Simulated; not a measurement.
# From PBEsol to G0W0: PtSSe/PtSSe (1T bilayer)

How far does one-shot GW move the PBEsol gap of PtSSe/PtSSe (1T bilayer)?

Method: PBEsol, then G0W0 on it, plane waves, PAW.

### 1. The starting structure

The cell holds 6 atoms: 2 Pt, 2 S and 2 Se. Cell: a = 3.660 Å, b = 3.660 Å, c = 43.400 Å, α = 90.0°, β = 90.0°, γ = 120.0°. Regions: layer 1 (PtSSe), 3 atoms (1 Pt, 1 S and 1 Se); layer 2 (PtSSe), 3 atoms (1 Pt, 1 S and 1 Se). Vacuum lies along c.

The start is a generated structure, not a measured one. At the settings of the band run the largest force is still 0.11 eV/Å. Spin-orbit coupling is left out unless a step names it. The Coulomb interaction is cut off across the vacuum.

### 2. Relaxation

A relaxation at this level of theory: leftover forces would pass straight into the levels.

This step: DFT, PBEsol-D3(BJ), plane waves, PAW; PAW set soft_1.

input.yaml reads:

```yaml
crystal:
  lattice:
    - [3.66, 0.0, 0.0]
    - [-1.83, 3.1696529779, 0.0]
    - [0.0, 0.0, 43.4]
  atoms:
    - { symbol: Pt, position: [0.0, 0.0, 0.4359447004] }
    - { symbol: S, position: [0.3333333333, 0.6666666667, 0.465437788] }
    - { symbol: Se, position: [0.6666666667, 0.3333333333, 0.4064516129] }
    - { symbol: Pt, position: [0.6666666667, 0.3333333333, 0.5640552996] }
    - { symbol: S, position: [0.0, 0.0, 0.534562212] }
    - { symbol: Se, position: [0.3333333333, 0.6666666667, 0.5935483871] }
  periodic: [true, true, false]
kpoints:
  mp_grid: { grid: [6, 6, 1] }
hamiltonian:
  xc: pbesol
  dispersion: d3bj
  pseudopotentials: { kind: paw, paw: { folder: soft_1 }, xc_functional: pbe }
scf:
  occupations: { method: fermi_dirac, width: 0.02 }
relax:
  f_tol: 0.01
  max_steps: 100
  cell: {}
output:
  write_density: true
  write_potential: true
  elf: true
  volumetric_format: npy
```

Launch:

```bash
$ dft run input.yaml --threads 8 --pin off --max-ram 17510MiB --backend cpu --events-out ev --progress --plain --runs-dir out
```

Numbers of over 12 decimals in the logs are rounded to 6 here.

The log of the run:

```text
Engine: dft, aarch64-unknown-linux-gnu
Pseudopotentials: kind: paw
Pseudopotential: Pt, paw, valence charge 18, recommended cutoff 420 eV (normal), soft_1/Pt.paw
Pseudopotential: S, paw, valence charge 6, recommended cutoff 420 eV (normal), soft_1/S.paw
Pseudopotential: Se, paw, valence charge 16, recommended cutoff 420 eV (normal), soft_1/Se.paw
Functional definition: PBEsol
  exchange = pbesol_x
  correlation = pbesol_c
Crystal: 6 atoms, lattice volume = 503.480 Å³
Basis set: ecut = 420 eV, 9769 PW (Γ), exchange–correlation on 50×50×600 points (8 copies of the dense FFT grid, shifted against one another)
Bands: 48, of which v1, the nominal top of the filled ones, is band 40 counted from 1 (39 counted from 0)
Symmetry: 6 space group operations
Space group: P3m1 (ITA 156), of the structure as read, at distance tolerance 8.0e-5 Å
k-points: 7 of 36 (time reversal used)
Non-local potential: Pt, projectors of the file, l = 0: 3, l = 1: 2, l = 2: 2, l = 3: 1
Non-local potential: S, projectors of the file, l = 0: 2, l = 1: 2, l = 2: 1
Non-local potential: Se, projectors of the file, l = 0: 2, l = 1: 2, l = 2: 3, l = 3: 1
PAW form: soft (Blöchl's): semilocal exchange-correlation on the pseudo side does not see the compensation charge
PAW frozen core: Pt, regenerated for the run's functional, and the local potential with it (the file was generated under x = pbe(κ = 0.804, μ = 0.219515), c = pbe(β = 0.066725))
PAW frozen core: S, regenerated for the run's functional, and the local potential with it (the file was generated under x = pbe(κ = 0.804, μ = 0.219515), c = pbe(β = 0.066725))
PAW frozen core: Se, regenerated for the run's functional, and the local potential with it (the file was generated under x = pbe(κ = 0.804, μ = 0.219515), c = pbe(β = 0.066725))
PAW one-centre angular grid: Pt, 590 points (default); XC on 64 Gauss nodes
PAW one-centre angular grid: S, 110 points (default); XC on 64 Gauss nodes
PAW one-centre angular grid: Se, 590 points (default); XC on 64 Gauss nodes
Initial density: superposition of atomic densities (neutral atoms: chi_scale 0, normalization atom)
Initial wavefunctions: pseudopotential atomic-orbital guess
Functional: x = pbesol(κ = 0.804, μ = 0.123457), c = pbesol(β = 0.046)
SCF iter   1: F=—  HF=-37394.992830 eV  |F-HF|=—  |Δ(HF+E_count)|=         —  Δρ=4.39e-2  dr2=1.19e1  ethr=3.10e-3  ⟨swp⟩=17.6  Hψ=2246  notcnv=0
preconditioner: auto → Resta (q_TF=auto, 2.008 Å⁻¹)  ε∞=2.5  [insulator: Δε(μ)=1.677 eV  Ē_g=8.942 eV  σ=0.020 eV  W_gap=1.00  n_scr=56 (ndim 8)  ℏωp=11.0 eV  f_vac=0.727  D(μ)=0.00/eV (n_scr^D=0)  ε∞_Penn≈2.5  vacuum switching on, ρ_ref=5.8e-3 e/Å³]
SCF iter   2: F=—  HF=-37394.060425 eV  |F-HF|=—  |Δ(HF+E_count)|=   9.32e-1  Δρ=2.65e-2  dr2=8.55e0  ethr=3.10e-3  ⟨swp⟩=4.4  Hψ=940  notcnv=0  defer=28
SCF iter   3: F=—  HF=-37392.851576 eV  |F-HF|=—  |Δ(HF+E_count)|=    1.21e0  Δρ=1.05e-2  dr2=1.03e0  ethr=3.10e-3  ⟨swp⟩=4.1  Hψ=769  notcnv=0  defer=18
SCF iter   4: F=—  HF=-37392.771728 eV  |F-HF|=—  |Δ(HF+E_count)|=   7.98e-2  Δρ=7.36e-3  dr2=2.10e-1  ethr=1.29e-3  ⟨swp⟩=3.3  Hψ=559  notcnv=0  defer=26
SCF iter   5: F=—  HF=-37392.757797 eV  |F-HF|=—  |Δ(HF+E_count)|=   1.39e-2  Δρ=2.93e-3  dr2=1.07e-1  ethr=2.63e-4  ⟨swp⟩=3.0  Hψ=486  notcnv=0  defer=26
SCF iter   6: F=—  HF=-37392.748206 eV  |F-HF|=—  |Δ(HF+E_count)|=   9.59e-3  Δρ=7.38e-4  dr2=1.47e-2  ethr=1.34e-4  ⟨swp⟩=2.9  Hψ=453  notcnv=0  defer=26
SCF iter   7: F=—  HF=-37392.747711 eV  |F-HF|=—  |Δ(HF+E_count)|=   4.95e-4  Δρ=2.85e-4  dr2=1.91e-3  ethr=1.83e-5  ⟨swp⟩=2.9  Hψ=545  notcnv=0  defer=26
SCF iter   8: F=—  HF=-37392.747708 eV  |F-HF|=—  |Δ(HF+E_count)|=   3.15e-6  Δρ=1.58e-4  dr2=3.08e-4  ethr=2.39e-6  ⟨swp⟩=2.4  Hψ=468  notcnv=0  defer=26
SCF iter   9: F=—  HF=-37392.747758 eV  |F-HF|=—  |Δ(HF+E_count)|=   5.01e-5  Δρ=7.41e-5  dr2=5.30e-5  ethr=3.85e-7  ⟨swp⟩=3.1  Hψ=596  notcnv=0  defer=26
SCF iter  10: F=—  HF=-37392.747698 eV  |F-HF|=—  |Δ(HF+E_count)|=   6.01e-5  Δρ=2.92e-5  dr2=8.71e-6  ethr=6.63e-8  ⟨swp⟩=2.9  Hψ=538  notcnv=0  defer=26
SCF iter  11: F=—  HF=-37392.747697 eV  |F-HF|=—  |Δ(HF+E_count)|=   6.77e-7  Δρ=1.17e-5  dr2=8.67e-7  ethr=1.09e-8  ⟨swp⟩=3.0  Hψ=554  notcnv=0  defer=26
SCF iter  12: F=—  HF=-37392.747698 eV  |F-HF|=—  |Δ(HF+E_count)|=   7.52e-7  Δρ=9.14e-6  dr2=1.22e-6  ethr=1.08e-9  ⟨swp⟩=3.0  Hψ=678  notcnv=0  defer=26
SCF iter  13: F=—  HF=-37392.747698 eV  |F-HF|=—  |Δ(HF+E_count)|=   5.36e-8  Δρ=3.11e-6  dr2=2.49e-7  ethr=1.08e-9  ⟨swp⟩=2.4  Hψ=435  notcnv=0  defer=26
SCF iter  14: F=-37392.747698 eV  HF=-37392.747698 eV  |F-HF|=1.05e-9  |Δ(HF+E_count)|=   2.18e-8  Δρ=1.05e-6  dr2=1.35e-8  ethr=1.25e-10  ⟨swp⟩=14.1  Hψ=2951  notcnv=0
SCF 1 converged in 14 iterations: F = -37392.747698 eV  dr2 = 1.35e-8
  greatest PAW one-centre occupation: 1.000 electrons in one spin orbital (limit 2), on the Pt atom at site 3 (counted from 0), in its partial waves of l = 0
relax step   1: F+E_penalty+E_count = -37392.74769786 eV  Δ(F+E_penalty+E_count) = +0.000e0 eV  max|allowed force component| = 1.160e0 eV/Å  Δτ_max = 0.0000 Å  P = -6.956 N/m  Ω = 503.480 Å³  fix = [c, alpha, beta]  reactions: c +0.000 N/m  (14 SCF iters, dr2 threshold 1.00e-7 eV, accepted)
[...]
relax step   2: F+E_penalty+E_count = -37393.00154803 eV  Δ(F+E_penalty+E_count) = -2.539e-1 eV  max|allowed force component| = 3.371e-1 eV/Å  Δτ_max = 0.1926 Å  P = +0.440 N/m  Ω = 485.352 Å³  energy of the carried Pulay correction = +1.096e-3 eV  fix = [c, alpha, beta]  reactions: c +0.000 N/m  (11 SCF iters, dr2 threshold 6.00e-7 eV, accepted)
[...]
relax step   3: F+E_penalty+E_count = -37393.05977136 eV  Δ(F+E_penalty+E_count) = -5.822e-2 eV  max|allowed force component| = 1.520e-1 eV/Å  Δτ_max = 0.1907 Å  P = +0.104 N/m  Ω = 480.150 Å³  energy of the carried Pulay correction = +1.418e-3 eV  fix = [c, alpha, beta]  reactions: c +0.000 N/m  (11 SCF iters, dr2 threshold 6.00e-7 eV, accepted)
[...]
relax step   4: F+E_penalty+E_count = -37393.06322976 eV  Δ(F+E_penalty+E_count) = -3.458e-3 eV  max|allowed force component| = 1.060e-1 eV/Å  Δτ_max = 0.1328 Å  P = +0.568 N/m  Ω = 484.533 Å³  energy of the carried Pulay correction = +1.146e-3 eV  fix = [c, alpha, beta]  reactions: c +0.000 N/m  (11 SCF iters, dr2 threshold 6.00e-7 eV, accepted)
[...]
relax step   5: F+E_penalty+E_count = -37393.06977395 eV  Δ(F+E_penalty+E_count) = -6.544e-3 eV  max|allowed force component| = 2.701e-2 eV/Å  Δτ_max = 0.0498 Å  P = -0.080 N/m  Ω = 485.671 Å³  energy of the carried Pulay correction = +1.076e-3 eV  fix = [c, alpha, beta]  reactions: c -0.000 N/m  (9 SCF iters, dr2 threshold 6.00e-7 eV, accepted)
[...]
relax step   6: F+E_penalty+E_count = -37393.06986290 eV  Δ(F+E_penalty+E_count) = -8.894e-5 eV  max|allowed force component| = 9.881e-3 eV/Å  Δτ_max = 0.0042 Å  P = +0.006 N/m  Ω = 485.464 Å³  energy of the carried Pulay correction = +1.089e-3 eV  fix = [c, alpha, beta]  reactions: c +0.000 N/m  (8 SCF iters, dr2 threshold 4.56e-8 eV, accepted)
[...]
relax step   7: F+E_penalty+E_count = -37393.06868846 eV  Δ(F+E_penalty+E_count) = +1.174e-3 eV  max|allowed force component| = 9.989e-3 eV/Å  Δτ_max = 0.0000 Å  P = +0.009 N/m  Ω = 485.464 Å³  fix = [c, alpha, beta]  reactions: c +0.000 N/m  stress off target by 9.13e-3 N/m on what of the cell is left free  SCF on the basis re-selected at this cell (its energy is not comparable with the rows above)  (9 SCF iters)
basis re-selected at this cell: Δ(F+E_penalty+E_count) = +1.174e-3 eV, ΔP = +0.004 N/m vs the last step (what re-selecting the basis moved, of the pressure what is left beyond the Pulay correction that the steps carried, after the strain that the cell walked since its last selection, with what the two solves' SCF thresholds leave and, on support functions, any second-order correction that the steps lacked; it is no m [...]
SCF converged after 9 iterations
Free energy (F): -37393.068688 eV
Harris-Foulkes:  -37393.068688 eV  (|F-HF|=4.00e-10)
Internal energy: -37393.068688 eV  (E = F + TS)
E sigma→0 (E₀):  -37393.068688 eV
Fermi energy:    -4.591724 eV
--- Per-component energies (eV) ---
  E_band       = -2644.797414
  E_kinetic    = 1625.850864
  E_local      = -399428.804754  (includes V_loc(G=0)·N_el)
  E_nonlocal   = -221.986254
  E_hartree    = 198653.700635
  E_xc         = -807.506054
  E_vxc        = -888.096015  (∫ρ·V_xc dr)
  E_paw        = -24049.169454  (= ΣΔE_a)
  E_vpaw       = -1039.163683  (= ΣTr[D̂ρ^β])
  E_aug_tail   = 0.001517  (compensation charges beyond the density's cutoff)
  E_ewald      = 186833.982207
  E_disp       = -1.852262  (pairwise vdW)
  E_core_change = 2.714865  (= ΣΔE_core)
  E_smearing   = -0.000000  (= −TS)
  E_closure    = -0.000000  (closes the sum)
  Σ components = -37393.068688   (vs F -37393.068688, Δ=0.00e0)
--- Forces (eV/Å), atoms counted from 1 ---
  atom   1  Pt     0.00000000    -0.00000000    -0.00998914
  atom   2  S     -0.00000000    -0.00000000     0.00304399
  atom   3  Se     0.00000000     0.00000000     0.00593432
  atom   4  Pt    -0.00000000    -0.00000000    -0.00467713
  atom   5  S      0.00000000    -0.00000000    -0.00089548
  atom   6  Se     0.00000000     0.00000000     0.00658337
  max |Σ_I F_I| component: 7.09e-8 eV/Å
--- 2D stress c σ (N/m, compression-positive) ---
        0.009128      -0.000000       0.000000
        0.000000       0.009128      -0.000000
        0.000000      -0.000000       0.000000
  P = ½ c Tr σ = 0.0091 N/m
--- Band table (eV; the first three rows and the last of 7) ---
  k-point 0: bands = [... 36 lower, -6.0053, -5.6913, -5.6913, -5.1535, -2.6803, -2.6803, -2.3327, -2.3327, ... 4 higher]
  k-point 1: bands = [... 36 lower, -6.0177, -5.9325, -5.6792, -4.9892, -3.8020, -3.5067, -3.0790, -2.6457, ... 4 higher]
  k-point 2: bands = [... 36 lower, -6.7510, -6.4174, -6.3516, -5.9689, -3.9059, -3.2682, -3.1751, -2.6569, ... 4 higher]
  k-point 6: bands = [... 36 lower, -6.7883, -6.7496, -6.4417, -6.2209, -4.2162, -3.9153, -3.5495, -2.9856, ... 4 higher]
  ° read free of the cell's end (the report's vacuum.weakly_bound_levels)
--- Relaxed structure (6 steps of the walk, 6 accepted, 1 SCFs on fresh bases) ---
  F+E_penalty+E_count = -37393.06868846 eV   max|allowed force component| = 9.989e-3 eV/Å   (the final SCF, on the basis selected at the relaxed cell)
  cell:  # Å, volume = 485.4636 Å³
    - [3.593918, 0.0, 0]
    - [-1.796959, 3.112424, 0]
    - [0, 0, 43.4]
  atoms:
    - { symbol: Pt, position: [0, 0, 0.445259] }
    - { symbol: S, position: [0.333333, 0.666667, 0.472827] }
    - { symbol: Se, position: [0.666667, 0.333333, 0.414347] }
    - { symbol: Pt, position: [0.666667, 0.333333, 0.554655] }
    - { symbol: S, position: [0, 0, 0.527342] }
    - { symbol: Se, position: [0.333333, 0.666667, 0.585570] }
```

It took 19 s on 8 threads of Arm Neoverse V1, shared host; peak memory 1.1 GiB.

Relaxation path:

```csv
step,energy less that of the first step (eV),largest force component (eV/Å),volume (Å³)
1,0.0000,1.1599,503.48
2,-0.2539,0.3371,485.35
3,-0.3121,0.1520,480.15
4,-0.3155,0.1060,484.53
5,-0.3221,0.0270,485.67
6,-0.3222,0.0099,485.46
7*,-0.3210,0.0100,485.46
```

Relaxation steps marked * repeat the geometry before them on a plane-wave basis chosen anew for their cell, so energy and pressure can jump there.

Forces are held to the 6 operations that the run works with; a distortion that breaks them can't arise in this run.

```csv
cell as run,before,after,change
a (Å),3.660,3.594,-1.8 %
b (Å),3.660,3.594,-1.8 %
```

The atoms that moved most (Å, along periodic axes as changes of fractional coordinates times the final cell, across vacuum about the mean position):

```csv
atom,dx,dy,dz,length
Pt4,0.000,0.000,-0.408,0.408
Pt1,0.000,0.000,0.404,0.404
Se6,0.000,0.000,-0.346,0.346
Se3,0.000,0.000,0.343,0.343
S2,0.000,0.000,0.321,0.321
S5,0.000,0.000,-0.313,0.313
```

The relaxed structure:

```xyz
6
Lattice="3.5939 0.0000 0.0000 -1.7970 3.1124 0.0000 0.0000 0.0000 43.4000" Properties=species:S:1:pos:R:3
Pt    0.0000    0.0000   19.3242
S     0.0000    2.0749   20.5207
Se    1.7970    1.0375   17.9827
Pt    1.7970    1.0375   24.0720
S     0.0000    0.0000   22.8866
Se    0.0000    2.0749   25.4137
```

### 3. Bands along the symmetry lines

Levels along a band path, at the cheap level, show where the edges lie and whether the meshes to come will hold them.

This step: DFT, PBEsol, plane waves, PAW; PAW set soft_1.

The cell differs from the one that the last finished run ended in (c 43.400 → 38.100 Å).

input.yaml reads:

```yaml
crystal:
  lattice:
    - [3.5939179393, 0.0, 0.0]
    - [-1.7969589697, 3.1124242346, 0.0]
    - [0.0, 0.0, 38.1]
  atoms:
    - { symbol: Pt, position: [0.0, 0.0, 0.4376916655] }
    - { symbol: S, position: [0.3333333333, 0.6666666667, 0.469094015] }
    - { symbol: Se, position: [0.6666666667, 0.3333333333, 0.4024793066] }
    - { symbol: Pt, position: [0.6666666667, 0.3333333333, 0.5623057712] }
    - { symbol: S, position: [0.0, 0.0, 0.5311928772] }
    - { symbol: Se, position: [0.3333333333, 0.6666666667, 0.5975206934] }
  periodic: [true, true, false]
kpoints:
  mp_grid: { grid: [6, 6, 1] }
  band_path:
    path:
      - [0, 0, 0]
      - [0.5, 0, 0]
      - [0.3333333333333, 0.3333333333333, 0]
      - [0, 0, 0]
    npoints: 10
hamiltonian:
  xc: pbesol
  pseudopotentials: { kind: paw, paw: { folder: soft_1 }, xc_functional: pbe }
scf:
  occupations: { method: fermi_dirac, width: 0.02 }
  n_extra_bands: 6
output:
  eigenvalues: true
  forces: true
  stress: true
  write_density: true
  write_potential: true
  elf: true
  volumetric_format: npy
```

The log of the run:

```text
[...]
Crystal: 6 atoms, lattice volume = 426.179 Å³
Basis set: ecut = 420 eV, 8191 PW (Γ), exchange–correlation on 50×50×512 points (8 copies of the dense FFT grid, shifted against one another)
Bands: 46, of which v1, the nominal top of the filled ones, is band 40 counted from 1 (39 counted from 0)
Symmetry: 6 space group operations
[...]
k-points: 7 of 36 (time reversal used)
[...]
SCF iter   1: F=—  HF=-37393.373631 eV  |F-HF|=—  |Δ(HF+E_count)|=         —  Δρ=4.69e-2  dr2=1.08e1  ethr=3.10e-3  ⟨swp⟩=18.1  Hψ=2242  notcnv=0
[...]
SCF iter  14: F=-37391.216440 eV  HF=-37391.216440 eV  |F-HF|=1.46e-9  |Δ(HF+E_count)|=   3.94e-9  Δρ=9.26e-7  dr2=1.89e-8  ethr=1.25e-10  ⟨swp⟩=27.4  Hψ=3318  notcnv=0
SCF 1 converged in 14 iterations: F = -37391.216440 eV  dr2 = 1.89e-8
[...]
NSCF: frozen V_eff on 31 k-points
WARN: The output density's exchange-correlation potential varies sharply where the density is thin. Do not read a vacuum level from v_tot or v_xc, or from such a field of the output density. On a cell that repeats whose density bears no net charge and no dipole along the vacuum's axis use v_es (v_loc + v_h of the components); under efield.dipole_correction with no amplitude use v_es + v_field, which holds any externa [...]
SCF converged after 14 iterations
Free energy (F): -37391.216440 eV
[...]
Internal energy: -37391.216440 eV  (E = F + TS)
E sigma→0 (E₀):  -37391.216440 eV
Fermi energy:    -4.591880 eV
[...]
--- Forces (eV/Å), atoms counted from 1 ---
  atom   1  Pt    -0.00000000    -0.00000000    -0.11015405
  atom   2  S     -0.00000000    -0.00000000    -0.03781446
  atom   3  Se     0.00000000     0.00000000    -0.08558655
  atom   4  Pt    -0.00000000    -0.00000000     0.09220694
  atom   5  S     -0.00000000    -0.00000000     0.04359430
  atom   6  Se     0.00000000     0.00000000     0.09776384
  max |Σ_I F_I| component: 1.00e-5 eV/Å
--- 2D stress c σ (N/m, compression-positive) ---
        2.740068      -0.000000       0.000000
        0.000000       2.740068       0.000000
        0.000000       0.000000       0.000000
  P = ½ c Tr σ = 2.7401 N/m
--- Band table (eV; the first three rows and the last of 7) ---
  k-point 0: bands = [... 36 lower, -6.0054, -5.6914, -5.6914, -5.1537, -2.6805, -2.6805, -2.3329, -2.3329, ... 2 higher]
  k-point 1: bands = [... 36 lower, -6.0179, -5.9327, -5.6794, -4.9893, -3.8022, -3.5068, -3.0792, -2.6458, ... 2 higher]
  k-point 2: bands = [... 36 lower, -6.7512, -6.4175, -6.3517, -5.9691, -3.9061, -3.2684, -3.1753, -2.6571, ... 2 higher]
  k-point 6: bands = [... 36 lower, -6.7884, -6.7498, -6.4419, -6.2210, -4.2164, -3.9154, -3.5497, -2.9857, ... 2 higher]
```

Run time: 7.8 s. Hardware: 8 threads; peak memory 1.4 GiB.

The column dr2 measures how far the density is from self-consistency, as an energy; F and HF (Harris–Foulkes) agree once it is small.

This step gave:

- filled bands: 40
- gap: 0.4874 eV
- valence top at: k = (0.067, 0.067, 0.000)
- conduction bottom at: k = (0.267, 0.267, 0.000)
- least direct gap: 1.182 eV
- cell height: 38.1 Å
- thickness between outer atoms: 7.431 Å
- ionisation potential (top face): 4.831 eV
- electron affinity (top face): 4.343 eV

The gap is indirect, with the least direct gap 0.69 eV higher.

The electronic bands at the labelled points (eV, zero at the top of the highest nominally filled band):

```csv
point,band 37,band 38,band 39,band 40,band 41,band 42,band 43,band 44
Γ,-1.24,-0.93,-0.93,-0.39,2.08,2.08,2.43,2.43
halfway,-1.51,-1.28,-1.16,-0.81,0.49,1.31,1.56,2.03
M,-2.84,-2.72,-2.47,-2.06,1.67,1.69,1.86,2.27
halfway,-2.34,-2.13,-1.87,-1.55,1.01,1.09,1.59,1.92
K,-2.03,-1.99,-1.68,-1.46,0.55,0.85,1.21,1.78
halfway,-1.70,-1.46,-1.10,-0.68,0.73,0.99,1.16,1.76
Γ,-1.24,-0.93,-0.93,-0.39,2.08,2.08,2.43,2.43
```

Electrostatic potential energy in the ca plane at fractional y = 0.000, with atoms of Pt and S within 0.2 Å of it. With pseudopotentials it is smooth inside the atoms' cores, unlike the true potential.

Ten even steps from '0' (-51 eV) to '9' (0 eV), each cell a mean:
```
99999999999999999840000589996110289999999999
99999999999999999973114899998534789999999999
99999999999999999888778899999988888888999999
99999999999999998889999889999999877888899999
99999999999999988789999888999999877787889999
99999999999999998888888889999999888888899999
99999999999999999986447899999867889999999999
99999999999999999861001699997301489999999999
99999999999999999840000589995121179999999999
```
Columns run along c (16.0 Å, from fractional 0.24 to 0.66 of the cell; values clipped at the 3rd and 97th percentile), rows up along a (3.6 Å). Atoms in or near the plane, at fractional coordinates: Pt at (0.44, 0.00), S at (0.53, 0.00).

ELF in the ca plane at fractional y = 0.000, with atoms of Pt and S within 0.2 Å of it. It is the smooth field of the valence electrons, not physical close to the nuclei.

Ten even steps from '0' (0.00) to '9' (0.92), each cell a mean:
```
00023466654202896147510000000000000000000000
01223345532211489887421121110000000000000000
24555433334431146664223455532100000000000000
56776532246663001223334677764200000000000000
67776531246764100123334777764210000000000000
45666532245652013443224666653100000000000000
12344334333321268886322333321000000000000000
00122356543201698577511100000000000000000000
00023566664202895026510000000000000000000000
```
Columns run along c (16.0 Å, from fractional 0.37 to 0.79 of the cell), rows up along a (3.6 Å). Atoms in or near the plane, at fractional coordinates: Pt at (0.44, 0.00), S at (0.53, 0.00).

(Part 1 of 2 ends here.)

[Paths, hosts, dates, memory and timing lines, banners, echoed tables and standing remarks are left out of the program output.]

[Logs are printed without paths, hosts, clocks, repeated set-up lines and the standing remarks that a program may print on its own settings, such as how far it seeks lower states.]

[Runs of the session that timed out or met a known fault of the program may be left out.]

[Cells called generated may have been cut or substituted from an entry of the Crystallography Open Database or the Materials Project.]

[Hosts, paths, dates, database ids (printed as entryN), source tags and the programs' standing remarks are cut or masked in the printed files.]
